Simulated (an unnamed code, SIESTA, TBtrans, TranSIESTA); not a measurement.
# Green-function transport: 3 layers of graphene between Cu(111) leads, 2.25 Å off each face, part 2 of 5

Aim: how much does the transmission of 3 layers of graphene between Cu(111) leads, 2.25 Å off each face hang on the level of theory, and what does each level cost? The current runs along the third cell vector; the first and last atoms are layers of the leads.

SIESTA 5.4.2, TranSIESTA 5.4.2, TBtrans 5.4.2 and the unnamed code; PBE, numerical atomic orbitals (DZP), PseudoDojo norm-conserving files converted to PSML; other levels are named step by step (the session's first sound run).

So far. Step 2 (The electrode): SIESTA lists orbital radii in bohr. The longest on the lead's atoms, 6.29 bohr, is 3.33 Å, so two such orbitals overlap up to 6.66 Å; the nearest atoms of layers two apart are 8.54 Å apart. The projectors of the pseudopotentials let the Hamiltonian reach a little farther than the overlap. Step 3 (The junction at zero bias, case PBE, DZP): The open region is not held to a fixed charge; it ends 4.8e-4 electron over neutrality, which is small.

In doubt: a PseudoDojo file used here is known to give poor structures and forces (step 4), which bears on pressures, cells, forces and phonons.

## (4) Transmission at zero bias, case PBE, DZP

This step: PBE, numerical atomic orbitals (DZP), PseudoDojo norm-conserving files converted to PSML; open system by non-equilibrium Green functions (TBtrans 5.4.2).

With the Hamiltonian fixed, the transmission follows on an energy grid along the real axis; no further self-consistency is needed.

The input, TBT.fdf:

```
TS.Voltage 0 eV
%block TBT.k
  20 0 0 0.0
  0 20 0 0.0
  0 0 1 0.0
%endblock TBT.k
%block TBT.Contour.line
  from -1.02 eV to 1.02 eV
  delta 0.04 eV
  method mid-rule
%endblock TBT.Contour.line
TBT.T.Bulk true
TBT.DOS.Gf true
TBT.T.Eig 0
TBT.Elecs.Eta 0.0001 eV
%include DEV.fdf
```

Command:

```
> OMP_NUM_THREADS=1 mpirun -n 4 tbtrans TBT.fdf > dzp.tbt0.out
```

Numbers of over 12 decimals in the logs are rounded to 6 here.

Log:

```text
[set-up: chosen lines alone; mixer, timer, moment and ruler lines and repeats of a warning are left out throughout]
                           *  WELCOME TO TBtrans  *
reinit: Reading from file TBT.fdf
reinit: System Label: DEV
tbt: Number of transport k-points = 202
tbt: Electronic temperature (reference)             =  300.0000 K
tbt: No applied bias
tbt:           >> Electrodes <<
tbt: >> Left
tbt:   Chemical shift                               =    0.000000 eV
tbt:   Electronic temperature                       =  300.000000 K
tbt:   Electrode self-energy imaginary Eta          =  0.1000E-03 eV
tbt: >> Right
tbt:   Chemical shift                               =    0.000000 eV
tbt:   Electronic temperature                       =  300.000000 K
tbt:   Electrode self-energy imaginary Eta          =  0.1000E-03 eV
ts:              >> TBtrans contour <<
 Left principal cell is perfect!
 Right principal cell is perfect!
Region (13): [A]-device
  [ 4 -- 16 ]
  [ 1 -- 3 ]
  [ 4 -- 6 ]
  [ 17 -- 19 ]
  [ 14 -- 16 ]
Region (5): [TRI] device region
tbt: Estimated file size of DEV.TBT.nc: 12.901 MB
[...]
Currents (ensure entire Fermi function window):
Left -> Right, V [V] / I [A]:  0.00000     V /  0.00000     A
Left -> Right, V [V] / P [W]:  0.00000     V /  0.00000     W
```

Numbers from this step:

- transmission at the Fermi level: 9.21e-4
- open channels of the lead: 0.8022
- conductance: 8.87e-4 G₀
- conductance per area: 1.20e12 S/m²

One spin. Transmission against energy, zero at the Fermi level:

| energy (eV) | transmission |
| --- | --- |
| -1.000 | 4.8e-4 |
| -0.920 | 5.0e-4 |
| -0.880 | 5.1e-4 |
| -0.800 | 5.3e-4 |
| -0.720 | 6.8e-4 |
| -0.640 | 7.5e-4 |
| -0.600 | 7.9e-4 |
| -0.520 | 8.9e-4 |
| -0.440 | 0.00110 |
| -0.360 | 0.00130 |
| -0.320 | 0.00139 |
| -0.280 | 0.00143 |
| -0.240 | 0.00140 |
| -0.160 | 0.00119 |
| -0.120 | 0.00104 |
| -0.040 | 0.00105 |
| 0.000 | 9.2e-4 |
| 0.040 | 7.6e-4 |
| 0.120 | 5.6e-4 |
| 0.160 | 4.9e-4 |
| 0.240 | 4.1e-4 |
| 0.320 | 3.8e-4 |
| 0.360 | 3.7e-4 |
| 0.440 | 3.9e-4 |
| 0.520 | 4.5e-4 |
| 0.600 | 6.9e-4 |
| 0.640 | 9.6e-4 |
| 0.720 | 0.00135 |
| 0.800 | 0.00187 |
| 0.880 | 0.00275 |
| 0.920 | 0.00344 |
| 1.000 | 0.00604 |

At the mean Fermi level; k in fractions of b1, b2. Transmission by k, the first 40 of 202 rows:

| k1 | k2 | weight | t |
| --- | --- | --- | --- |
| -0.45 | -1.98e-17 | 0.005 | 1.16e-4 |
| -0.4 | 3.68e-18 | 0.005 | 9.82e-6 |
| -0.35 | -1.00e-17 | 0.005 | 3.13e-4 |
| -0.3 | -6.07e-18 | 0.005 | 6.18e-4 |
| -0.25 | -3.05e-18 | 0.005 | 8.17e-4 |
| -0.2 | 1.84e-18 | 0.005 | 8.74e-4 |
| -0.15 | -3.04e-18 | 0.005 | 7.02e-4 |
| -0.1 | 9.21e-19 | 0.005 | 1.44e-4 |
| -0.05 | 4.61e-19 | 0.005 | 3.85e-13 |
| 0 | 0 | 0.0025 | 1.79e-13 |
| 0.5 | 6.10e-18 | 0.0025 | 0.01133 |
| -0.45 | 0.05 | 0.005 | 0.007848 |
| -0.4 | 0.05 | 0.005 | 2.69e-5 |
| -0.35 | 0.05 | 0.005 | 1.42e-4 |
| -0.3 | 0.05 | 0.005 | 4.75e-4 |
| -0.25 | 0.05 | 0.005 | 7.24e-4 |
| -0.2 | 0.05 | 0.005 | 8.61e-4 |
| -0.15 | 0.05 | 0.005 | 8.41e-4 |
| -0.1 | 0.05 | 0.005 | 5.55e-4 |
| -0.05 | 0.05 | 0.005 | 1.45e-11 |
| 0 | 0.05 | 0.005 | 3.85e-13 |
| 0.05 | 0.05 | 0.005 | 3.85e-13 |
| 0.1 | 0.05 | 0.005 | 1.44e-11 |
| 0.15 | 0.05 | 0.005 | 5.55e-4 |
| 0.2 | 0.05 | 0.005 | 8.41e-4 |
| 0.25 | 0.05 | 0.005 | 8.61e-4 |
| 0.3 | 0.05 | 0.005 | 7.23e-4 |
| 0.35 | 0.05 | 0.005 | 4.75e-4 |
| 0.4 | 0.05 | 0.005 | 1.42e-4 |
| 0.45 | 0.05 | 0.005 | 2.68e-5 |
| 0.5 | 0.05 | 0.005 | 0.007858 |
| -0.45 | 0.1 | 0.005 | 0.01702 |
| -0.4 | 0.1 | 0.005 | 7.14e-4 |
| -0.35 | 0.1 | 0.005 | 2.73e-5 |
| -0.3 | 0.1 | 0.005 | 3.17e-4 |
| -0.25 | 0.1 | 0.005 | 5.93e-4 |
| -0.2 | 0.1 | 0.005 | 7.83e-4 |
| -0.15 | 0.1 | 0.005 | 8.74e-4 |
| -0.1 | 0.1 | 0.005 | 8.20e-4 |
| -0.05 | 0.1 | 0.005 | 5.55e-4 |

Mulliken DOS an atom, one spin over height of the atomic layer and energy from the Fermi level.

Values in states/eV, 22 rows by 10 columns, each cell a mean:
```
0.126 0.135 0.105 0.046 0.023 0.045 0.097 0.131 0.126 0.109
0.143 0.130 0.104 0.043 0.012 0.041 0.097 0.131 0.146 0.121
0.155 0.120 0.103 0.041 0.008 0.039 0.096 0.126 0.165 0.148
0.155 0.108 0.102 0.038 0.006 0.037 0.095 0.116 0.175 0.186
0.137 0.097 0.101 0.032 0.004 0.032 0.094 0.103 0.154 0.174
0.122 0.091 0.101 0.028 0.037 0.029 0.095 0.095 0.129 0.126
0.118 0.089 0.102 0.024 0.002 0.025 0.096 0.092 0.123 0.116
0.116 0.092 0.104 0.022 0.002 0.025 0.100 0.094 0.123 0.115
0.116 0.097 0.107 0.022 0.002 0.025 0.106 0.101 0.125 0.123
0.116 0.108 0.111 0.021 0.002 0.027 0.116 0.113 0.126 0.130
0.121 0.125 0.117 0.022 0.002 0.030 0.132 0.135 0.129 0.128
0.137 0.152 0.124 0.021 0.002 0.034 0.155 0.169 0.145 0.117
0.184 0.190 0.131 0.021 0.002 0.030 0.162 0.205 0.194 0.133
0.224 0.197 0.129 0.021 0.002 0.027 0.162 0.208 0.243 0.228
0.152 0.150 0.117 0.019 0.001 0.022 0.141 0.150 0.164 0.165
0.137 0.147 0.117 0.019 0.001 0.017 0.127 0.134 0.140 0.145
0.132 0.145 0.111 0.016 0.001 0.014 0.117 0.137 0.134 0.145
0.130 0.157 0.113 0.016 0.001 0.012 0.117 0.155 0.134 0.146
0.155 0.206 0.129 0.018 0.001 0.011 0.123 0.191 0.145 0.147
0.217 0.269 0.123 0.012 0.001 0.011 0.133 0.269 0.215 0.149
0.259 0.260 0.114 0.012 0.001 0.010 0.121 0.260 0.279 0.262
0.163 0.189 0.098 0.011 0.001 0.009 0.101 0.176 0.162 0.166
```
Columns: height of the atomic layer (Å) from 7.36 to 29.0 (not evenly spaced); rows upwards: energy from the Fermi level (eV) from -1 to 1.

One spin. Open channels of the lead against energy, zero at the Fermi level:

| energy (eV) | open channels of the lead |
| --- | --- |
| -1.000 | 0.617 |
| -0.920 | 0.652 |
| -0.880 | 0.682 |
| -0.800 | 0.682 |
| -0.720 | 0.712 |
| -0.640 | 0.712 |
| -0.600 | 0.712 |
| -0.520 | 0.697 |
| -0.440 | 0.727 |
| -0.360 | 0.727 |
| -0.320 | 0.757 |
| -0.240 | 0.802 |
| -0.160 | 0.802 |
| -0.120 | 0.802 |
| -0.040 | 0.802 |
| 0.000 | 0.802 |
| 0.040 | 0.802 |
| 0.120 | 0.802 |
| 0.160 | 0.787 |
| 0.240 | 0.787 |
| 0.320 | 0.787 |
| 0.360 | 0.787 |
| 0.440 | 0.817 |
| 0.520 | 0.817 |
| 0.600 | 0.877 |
| 0.640 | 0.847 |
| 0.720 | 0.847 |
| 0.800 | 0.847 |
| 0.880 | 0.847 |
| 0.920 | 0.847 |
| 1.000 | 0.832 |

One spin; device region. Table of density of states, device by energy, zero at the Fermi level; read off at these points:

| energy (eV) | density of states, device (states/eV) |
| --- | --- |
| -1.000 | 1.05 |
| -0.920 | 1.27 |
| -0.840 | 1.82 |
| -0.800 | 1.46 |
| -0.720 | 1.22 |
| -0.600 | 1.01 |
| -0.520 | 0.937 |
| -0.440 | 1.04 |
| -0.320 | 1.15 |
| -0.240 | 1.58 |
| -0.160 | 1.37 |
| -0.040 | 1.11 |
| 0.000 | 1.04 |
| 0.040 | 0.999 |
| 0.160 | 0.906 |
| 0.240 | 0.869 |
| 0.320 | 0.843 |
| 0.440 | 0.854 |
| 0.520 | 1.05 |
| 0.600 | 1.02 |
| 0.720 | 1.10 |
| 0.800 | 1.09 |
| 0.920 | 1.06 |
| 1.000 | 1.06 |

The conductance is 8.9e-4 G0. By hand: With G0 = 2e²/h = 77.48 µS, G = 8.9e-4 × 77.48 µS = 0.0687 µS, a resistance of 14.6 MΩ a cell. Per area that is a resistance of 0.835 Ω µm². The largest transmission lies at k = (-0.45, 0.10), 0.017.

## (5) The same cell by plane waves

This step: PBE, plane waves with PAW; transmission by layers (unnamed code).

Plane waves have no basis tied to the atoms, so this run checks the orbital bases from outside. It uses PAW potentials and a periodic cell whose end atoms stand for the leads. Level: PBE, plane waves with PAW; transmission by layers.

The input, input.yaml:

```yaml
crystal:
  lattice:
    - [2.5738686835, 0.0, 0.0]
    - [1.2869343418, 2.2290356659, 0.0]
    - [0.0, 0.0, 36.3786597582]
  atoms:
    - { symbol: Cu, position: [0.0, 0.0, 0.0288844476] }
    - { symbol: Cu, position: [0.333333333, 0.333333333, 0.0866533427] }
    - { symbol: Cu, position: [0.666666667, 0.666666667, 0.1444222378] }
    - { symbol: Cu, position: [0.0, 0.0, 0.2021911329] }
    - { symbol: Cu, position: [0.333333333, 0.333333333, 0.259960028] }
    - { symbol: Cu, position: [0.666666667, 0.666666667, 0.3177289231] }
    - { symbol: C, position: [0.666666667, 0.666666667, 0.3795783704] }
    - { symbol: C, position: [0.0, 0.0, 0.3795783704] }
    - { symbol: C, position: [0.333333333, 0.333333333, 0.4711155524] }
    - { symbol: C, position: [0.666666667, 0.666666667, 0.4711155524] }
    - { symbol: C, position: [0.666666667, 0.666666667, 0.5626527345] }
    - { symbol: C, position: [0.0, 0.0, 0.5626527345] }
    - { symbol: Cu, position: [0.666666667, 0.666666667, 0.6245021818] }
    - { symbol: Cu, position: [0.0, 0.0, 0.6822710769] }
    - { symbol: Cu, position: [0.333333333, 0.333333333, 0.740039972] }
    - { symbol: Cu, position: [0.666666667, 0.666666667, 0.7978088671] }
    - { symbol: Cu, position: [0.0, 0.0, 0.8555777622] }
    - { symbol: Cu, position: [0.333333333, 0.333333333, 0.9133466573] }
    - { symbol: Cu, position: [0.666666667, 0.666666667, 0.9711155524] }
kpoints:
  mp_grid: { grid: [10, 10, 1] }
hamiltonian:
  xc: pbe
scf:
  occupations: { method: fermi_dirac, width: 0.05 }
output:
  transmission: { leads: [[0, 3]], e_range: [-1.0, 1.0], de: 0.04, kmesh: [20, 20] }
  write_potential: true
  write_density: true
  volumetric_format: npy
```

Command:

```
> dft run input.yaml --threads 4 --pin off --max-ram 16384MiB --backend cpu --events-out ev --progress --plain --runs-dir out
```

Log:

```text
Engine: dft, aarch64-unknown-linux-gnu
Pseudopotentials: kind: paw
Pseudopotential: Cu, paw, valence charge 19, recommended cutoff 420 eV (normal), Cu.paw
Pseudopotential: C, paw, valence charge 4, recommended cutoff 420 eV (normal), C.paw
Functional definition: PBE
  parameter kappa = 0.804
  parameter beta = 0.066725
  exchange = pbe_x(kappa = kappa, mu = beta*pi^2/3)
  correlation = pbe_c(beta = beta)
Crystal: 19 atoms, lattice volume = 208.713 Å³
Basis set: ecut = 420 eV, 4183 PW (Γ)
Bands: 163, of which v1, the nominal top of the filled ones, is band 136 counted from 1 (135 counted from 0)
Symmetry: 6 space group operations
Space group: P3m1 (ITA 156), of the structure as read, at distance tolerance 5.9e-5 Å
k-points: 14 of 100 (time reversal used)
Non-local potential: Cu, projectors of the file, l = 0: 3, l = 1: 2, l = 2: 3, l = 3: 1
Non-local potential: C, projectors of the file, l = 0: 2, l = 1: 2, l = 2: 1
PAW form: soft (Blöchl's): semilocal exchange-correlation on the pseudo side does not see the compensation charge
PAW one-centre angular grid: Cu, 590 points (default); XC on 64 Gauss nodes
PAW one-centre angular grid: C, 110 points (default); XC on 64 Gauss nodes
Initial density: superposition of atomic densities (neutral atoms: chi_scale 0, normalization atom), corrected by the library's trained network
Initial wavefunctions: pseudopotential atomic-orbital guess
Functional: x = pbe(κ = 0.804, μ = 0.219515), c = pbe(β = 0.066725)
SCF iter   1: F=—  HF=-87631.304105 eV  |F-HF|=—  |Δ(HF+E_count)|=         —  Δρ=1.83e-2  dr2=4.98e1  ethr=1.77e-3  ⟨swp⟩=4.9  Hψ=6760  notcnv=0  defer=151
preconditioner: auto → LDOS  [metal: Δε(μ)=0.076 eV  Ē_g=9.604 eV  σ=0.050 eV  W_gap=0.33  n_scr=62 (ndim 8)  ℏωp=33.2 eV  f_vac=0.048  D(μ)=5.45/eV (n_scr^D=24)  β→1.0]
SCF iter   2: F=—  HF=-87631.048784 eV  |F-HF|=—  |Δ(HF+E_count)|=   2.55e-1  Δρ=1.32e-2  dr2=1.05e1  ethr=1.77e-3  ⟨swp⟩=2.0  Hψ=2815  notcnv=0  defer=232
SCF iter   3: F=—  HF=-87630.906844 eV  |F-HF|=—  |Δ(HF+E_count)|=   1.42e-1  Δρ=8.69e-3  dr2=6.16e0  ethr=1.77e-3  ⟨swp⟩=2.0  Hψ=2689  notcnv=0  defer=196
SCF iter   4: F=—  HF=-87630.844101 eV  |F-HF|=—  |Δ(HF+E_count)|=   6.27e-2  Δρ=6.15e-3  dr2=1.88e-1  ethr=1.77e-3  ⟨swp⟩=2.0  Hψ=2087  notcnv=0  defer=196
SCF iter   5: F=—  HF=-87630.827650 eV  |F-HF|=—  |Δ(HF+E_count)|=   1.65e-2  Δρ=1.49e-3  dr2=3.52e-2  ethr=6.93e-5  ⟨swp⟩=2.1  Hψ=2965  notcnv=0  defer=237
SCF iter   6: F=—  HF=-87630.825438 eV  |F-HF|=—  |Δ(HF+E_count)|=   2.21e-3  Δρ=3.15e-3  dr2=1.33e-1  ethr=1.30e-5  ⟨swp⟩=2.3  Hψ=3518  notcnv=0  defer=237  recentre
SCF iter   7: F=—  HF=-87630.821081 eV  |F-HF|=—  |Δ(HF+E_count)|=   4.36e-3  Δρ=1.03e-3  dr2=2.88e-2  ethr=1.30e-5  ⟨swp⟩=1.9  Hψ=2866  notcnv=0  defer=238
SCF iter   8: F=—  HF=-87630.819864 eV  |F-HF|=—  |Δ(HF+E_count)|=   1.22e-3  Δρ=2.27e-4  dr2=1.99e-3  ethr=1.06e-5  ⟨swp⟩=1.9  Hψ=2139  notcnv=0  defer=238
SCF iter   9: F=—  HF=-87630.819848 eV  |F-HF|=—  |Δ(HF+E_count)|=   1.67e-5  Δρ=1.35e-4  dr2=1.48e-3  ethr=7.35e-7  ⟨swp⟩=1.1  Hψ=2070  notcnv=0  defer=238
SCF iter  10: F=—  HF=-87630.819843 eV  |F-HF|=—  |Δ(HF+E_count)|=   4.65e-6  Δρ=8.43e-5  dr2=3.97e-4  ethr=5.46e-7  ⟨swp⟩=1.0  Hψ=2031  notcnv=0  defer=238
SCF iter  11: F=—  HF=-87630.819837 eV  |F-HF|=—  |Δ(HF+E_count)|=   5.76e-6  Δρ=2.70e-5  dr2=1.58e-5  ethr=1.46e-7  ⟨swp⟩=1.1  Hψ=2032  notcnv=0  defer=238
SCF iter  12: F=—  HF=-87630.819555 eV  |F-HF|=—  |Δ(HF+E_count)|=   2.82e-4  Δρ=1.04e-5  dr2=7.48e-7  ethr=5.81e-9  ⟨swp⟩=1.9  Hψ=2273  notcnv=0  defer=238
SCF iter  13: F=—  HF=-87630.819555 eV  |F-HF|=—  |Δ(HF+E_count)|=   9.52e-9  Δρ=4.75e-6  dr2=1.32e-7  ethr=2.76e-10  ⟨swp⟩=2.0  Hψ=2764  notcnv=0  defer=238
SCF iter  14: F=-87630.819555 eV  HF=-87630.819555 eV  |F-HF|=1.10e-8  |Δ(HF+E_count)|=   5.27e-9  Δρ=1.54e-6  dr2=1.34e-8  ethr=3.69e-11  ⟨swp⟩=8.3  Hψ=7379  notcnv=0
SCF 1 converged in 14 iterations: F = -87630.819555 eV  dr2 = 1.34e-8
  greatest PAW one-centre occupation: 1.000 electrons in one spin orbital (limit 2), on the Cu atom at site 12 (counted from 0), in its partial waves of l = 0
transmission: 216 of 2156 steps passed
transmission: 433 of 2156 steps passed
[...]
transmission: 2156 of 2156 steps passed
SCF converged after 14 iterations
Free energy (F): -87630.819555 eV
Harris-Foulkes:  -87630.819555 eV  (|F-HF|=1.10e-8)
Internal energy: -87630.765800 eV  (E = F + TS)
E sigma→0 (E₀):  -87630.792678 eV
Entropy (-TS):   -0.053755 eV (-2.829 meV/atom)
Fermi energy:    14.253485 eV
--- Per-component energies (eV) ---
  E_band       = -5162.422040
  E_kinetic    = 4424.732176
  E_local      = -241029.478107  (includes V_loc(G=0)·N_el)
  E_nonlocal   = 5234.328153
  E_hartree    = 116991.671920
  E_xc         = -1445.321417
  E_vxc        = -1850.051951  (∫ρ·V_xc dr)
  E_paw        = -22218.492098  (= ΣΔE_a)
  E_vpaw       = -5925.251137  (= ΣTr[D̂ρ^β])
  E_aug_tail   = 0.003414  (compensation charges beyond the density's cutoff)
  E_ewald      = 50411.790159
  E_smearing   = -0.053755  (= −TS)
  E_closure    = -0.000000  (closes the sum)
  Σ components = -87630.819555   (vs F -87630.819555, Δ=0.00e0)
--- Band table (eV; the first three rows and the last of 14) ---
  k-point 0: bands = [... 132 lower, 12.4925, 12.4925, 12.5822, 12.5822, 12.6442, 12.6442, 12.6889, 12.6889, ... 23 higher]
  k-point 1: bands = [... 132 lower, 12.5016, 12.5908, 12.5992, 12.6532, 12.6982, 12.8152, 13.1009, 13.5107, ... 23 higher]
  k-point 2: bands = [... 132 lower, 12.6082, 12.6728, 12.7195, 12.7309, 13.0310, 13.4223, 13.9372, 14.5867, ... 23 higher]
  k-point 13: bands = [... 132 lower, 15.8232, 15.9079, 16.0661, 16.2915, 16.5860, 16.9694, 17.4228, 17.8938, ... 23 higher]
--- Transmission ---
  basis      : 55 plane waves across, 49 finite elements along
  points     : 44, standing for a mesh of 20 x 20
  energies   : 51 from -1.000000 to 1.000000 eV about the Fermi level, 0.040000 eV apart; the leads are filled to 0.000000 eV, and channels, transmission and decay are at 0.000000 eV
  crystal 0  : Cu3, at the sites [0, 3], period 6.3047 Å, over 27.32 Å; its Hamiltonian steps by up to 28.8 meV: too much for a lead, lay more layers or, if its atoms are ordered, name the step of that order
    offset         : up to 0.0000 Å between an atom of the period and one for which it stands
    channels       : 8.025000e-1 a spin
    conductance    : none, the energies end too early or step too widely for 300 K: set another output.transmission.e_range or a lower de, or, where they end at an eighth of basis.ecutwfc, a higher one
    slowest decay  : 0.0500 /Å at (0.1000, 0.0500)
  junction   : crystal 0 to crystal 0, -0.70 to 29.38 Å
    transmission   : 8.696908e-4 a spin
    conductance    : none, the energies end too early or step too widely for 300 K: set another output.transmission.e_range or a lower de, or, where they end at an eighth of basis.ecutwfc, a higher one
```

Elapsed: 57 s, on 4 threads; peak memory 1.1 GiB.

Numbers from this step:

```
free energy                     : -87630.8196 eV
transmission at the Fermi level : 8.70e-4
```

One spin. Table of transmission by energy, zero at the Fermi level:

| energy (eV) | transmission |
| --- | --- |
| -1.000 | 5.2e-4 |
| -0.920 | 5.4e-4 |
| -0.800 | 5.6e-4 |
| -0.720 | 7.1e-4 |
| -0.600 | 7.9e-4 |
| -0.520 | 8.7e-4 |
| -0.440 | 0.00107 |
| -0.320 | 0.00132 |
| -0.280 | 0.00139 |
| -0.240 | 0.00137 |
| -0.160 | 0.00117 |
| -0.040 | 9.2e-4 |
| 0.000 | 8.7e-4 |
| 0.040 | 7.5e-4 |
| 0.160 | 5.0e-4 |
| 0.240 | 4.5e-4 |
| 0.320 | 4.3e-4 |
| 0.440 | 4.9e-4 |
| 0.520 | 6.1e-4 |
| 0.600 | 0.00199 |
| 0.720 | 0.00202 |
| 0.800 | 0.00261 |
| 0.920 | 0.00490 |
| 1.000 | 0.0101 |

One spin. Open channels of the lead against energy, zero at the Fermi level:

energy (eV), open channels of the lead and a bar from the least value:
```
   -1.000      0.618 
   -0.920      0.652 ####
   -0.800      0.682 #######
   -0.720      0.713 ###########
   -0.600      0.713 ###########
   -0.520      0.698 #########
   -0.440      0.728 #############
   -0.320      0.757 ################
   -0.240      0.802 #####################
   -0.160      0.802 #####################
   -0.040      0.802 #####################
    0.000      0.802 #####################
    0.040      0.802 #####################
    0.160      0.787 ####################
    0.240      0.787 ####################
    0.320      0.787 ####################
    0.440      0.818 #######################
    0.520      0.848 ###########################
    0.600      0.877 ##############################
    0.720      0.833 #########################
    0.800      0.848 ###########################
    0.920      0.848 ###########################
    1.000      0.833 #########################
```

The transmission at the Fermi level is 8.7e-4.

(Continued in part 3 of 5.)

[Logs are printed without paths, hosts, clocks, repeated set-up lines and the standing remarks that a program may print on its own settings, such as how far it seeks lower states.]

[Hosts, paths, dates, database ids (printed as entryN), source tags and the programs' standing remarks are cut or masked in the printed files.]

[The hand estimate by Mott's formula is printed only where it lies within 25 % of the full integral.]
